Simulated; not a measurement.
System: Ta2N monolayer.

The cell holds 3 atoms: 1 N and 2 Ta. Cell: a = 3.068 Å, b = 3.068 Å, c = 28.600 Å, α = 90.0°, β = 90.0°, γ = 120.0°. It derives from Ta2N. Vacuum lies along c.

```xyz
3
Lattice="3.0681 0.0000 0.0000 -1.5341 2.6571 0.0000 0.0000 0.0000 28.6000" Properties=species:S:1:pos:R:3
N     0.0000    0.0000   10.0000
Ta    0.0000    1.7714   11.1535
Ta    1.5341    0.8857    8.8465
```

Method: DFT PBEsol, scalar-relativistic, plane waves, PAW; PAW set soft_1. Run with cutoff 420 eV, 18×18×1 k-mesh, 6×6×1 q-mesh, Methfessel-Paxton occupations, smearing width 0.2 eV, PAW set soft 1. Values taken over the cell's volume include its vacuum. With no gap, or one that is small against the smearing, the frequencies hang on the k mesh and the smearing, most of all near Kohn anomalies. The phonon runs are without spin polarisation, although the cell has an odd electron count. In a sheet or slab the interpolated bending branch near Γ is rough, since the rotational sum rule isn't imposed. Spin-orbit coupling is left out, which can matter for the heavy elements here. The PAW files were made for PBE and serve the other functionals too. A phonon run warned that its eigensolver left some bands unconverged in a pass. The starting cell was built on a prototype and not taken from a measurement.

Phonopy on the run's constants, 21x21x1 mesh, Gaussian sigma 4.5 cm-1. Interpolated from a 6×6×1 q mesh.

Give the partial phonon density of states against wavenumber at this level of theory.

The top quarter of the spectrum is 95 % motion of N, the lightest element. The partial phonon density of states (N) has its highest peak at 540 cm⁻¹.

The partial phonon density of states has structure finer than the step of the table below, so its rows give means over 20 cm⁻¹, whole bins alone (the curve runs from -13.7 to 615 cm⁻¹). Peaks (cm⁻¹: height): N 539.9: 0.0715; Ta 120.8: 0.139, 184.0: 0.0704.

Partial phonon density of states against wavenumber; means over each step; values in 1/cm⁻¹/cell:

| wavenumber (cm⁻¹) | N | Ta |
| --- | --- | --- |
| 0 | 7.6e-5 | 0.00196 |
| 20 | 1.8e-4 | 0.00436 |
| 40 | 2.8e-4 | 0.00665 |
| 60 | 3.9e-4 | 0.00916 |
| 80 | 5.4e-4 | 0.0135 |
| 100 | 0.00157 | 0.0414 |
| 120 | 0.00283 | 0.120 |
| 140 | 9.5e-4 | 0.0439 |
| 160 | 8.1e-5 | 0.00298 |
| 180 | 8.9e-5 | 0.0419 |
| 200 | 1.1e-5 | 0.00733 |
| 220 | 0 | 4.2e-7 |
| 240 | 0 | 0 |
| 260 | 0 | 0 |
| 280 | 0 | 0 |
| 300 | 0 | 0 |
| 320 | 0 | 0 |
| 340 | 0 | 0 |
| 360 | 0 | 0 |
| 380 | 0 | 0 |
| 400 | 0 | 0 |
| 420 | 0 | 0 |
| 440 | 0 | 0 |
| 460 | 0 | 0 |
| 480 | 0 | 0 |
| 500 | 6.0e-5 | 5.2e-6 |
| 520 | 0.0155 | 0.00109 |
| 540 | 0.0651 | 0.00298 |
| 560 | 0.0534 | 0.00253 |
| 580 | 0.00869 | 3.8e-4 |
| 600 | 2.4e-4 | 1.0e-5 |

Run time: 20 min on 4 threads of Arm Neoverse V2, shared host (DFPT phonons, PBEsol, Ta2N, 3 atoms, k-mesh 18×18×1, cutoff 420 eV, q-mesh 6×6×1).

[Logs are printed without paths, hosts, clocks, repeated set-up lines and the standing remarks that a program may print on its own settings, such as how far it seeks lower states.]

[Hosts, paths, dates, database ids (printed as entryN), source tags and the programs' standing remarks are cut or masked in the printed files.]
